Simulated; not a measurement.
# SnO2 monolayer (1T): vibrational entropy S against temperature, fitted and tested on a withheld row

System: SnO2 monolayer (1T), 1 Sn and 2 O in the cell. Cell as run: a = 3.228, b = 3.228, c = 28.308 Å, angles 90.0, 90.0, 120.0°, 3 atoms. From the study “Lattice dynamics of SnO2 monolayer (1T)”.

Method: DFT PBE, scalar-relativistic, plane waves, PAW. Settings shared by all rows: cutoff 420 eV, 12×12×1 k-mesh, 6×6×1 q-mesh, fixed occupations. Values taken over the cell's volume include its vacuum. The program's warnings: phonon interpolation lacks quadrupole term and symmetry narrowed by fft grid. Without the field, the optical modes at Γ span 380 to 524 cm⁻¹. In a sheet or slab the interpolated bending branch near Γ is rough, since the rotational sum rule isn't imposed. Spin-orbit coupling is left out, which can matter for the heavy elements here. The starting cell was built on a prototype and not taken from a measurement. These are harmonic frequencies at zero temperature: anharmonic shifts, linewidths and thermal expansion are left out.

Harmonic thermodynamic functions per atom, from the density of states. Interpolated from a 6×6×1 q mesh.

Computed values, one withheld:

```tsv
temperature (K)	vibrational entropy S (J/mol-atom/K)
0	0.00
100	5.54
200	12.92
300	19.86
400	25.72
500	?
600	34.81
700	38.42
800	41.60
900	44.44
1000	46.99
```

What vibrational entropy S should the row at temperature = 500 K hold? Fit a suitable law to the other rows.

**Law.** At high temperature the harmonic entropy is S = 3R [ln(T/θ₀) + 1] + b/T², with kθ₀ the geometric mean of ħω, so S − 3R ln T is a straight line in 1/T² (3R = 24.943 J/(mol K), T in K). Only rows from 300 K up are used. In symbols, S − 3R ln T = c0 + c1 (10⁴/T²), with vibrational entropy S in J/mol-atom/K.

**Fit.** Least squares on 7 rows: the means are 0.0371096 for 10⁴/T² and -124.509 for S − 3R ln T; the sums about the means are Sxx = 0.00829651 and Sxy = 0.238533. So c1 = Sxy/Sxx = 28.751 and c0 = -124.509 − c1 × 0.0371096 = -125.576.

```tsv
temperature (K)	10⁴/T²	S − 3R ln T	computed	fit	computed − fit
300	0.11111	-122.4117	19.86	19.890	-0.030
400	0.0625	-123.7275	25.72	25.668	0.052
600	0.027778	-124.7512	34.81	34.784	0.026
700	0.020408	-124.9862	38.42	38.417	0.003
800	0.015625	-125.1369	41.60	41.610	-0.010
900	0.012346	-125.2349	44.44	44.454	-0.014
1000	0.01	-125.3129	46.99	47.014	-0.024
```

The intercept is 3R (1 − ln θ₀), so θ₀ = exp(1 − c0/3R) = 418 K, or 290 cm⁻¹.

**Prediction.** At temperature = 500 K, 10⁴/T² = 0.04, the fit gives S − 3R ln T = -124.4260, so the law predicts 30.587 J/mol-atom/K. The computed value is 30.63 J/mol-atom/K, 0.043 above the prediction (0.1 % of it). The row lies between fitted rows, so this is an interpolation.

Cost of the run (DFPT phonons, PBE, SnO2, 3 atoms, k-mesh 12×12×1, cutoff 420 eV, q-mesh 6×6×1): 8.2 min of wall time on 8 threads of Arm Neoverse N1, shared host.

[Logs are printed without paths, hosts, clocks, repeated set-up lines and the standing remarks that a program may print on its own settings, such as how far it seeks lower states.]

[Hosts, paths, dates, database ids (printed as entryN), source tags and the programs' standing remarks are cut or masked in the printed files.]
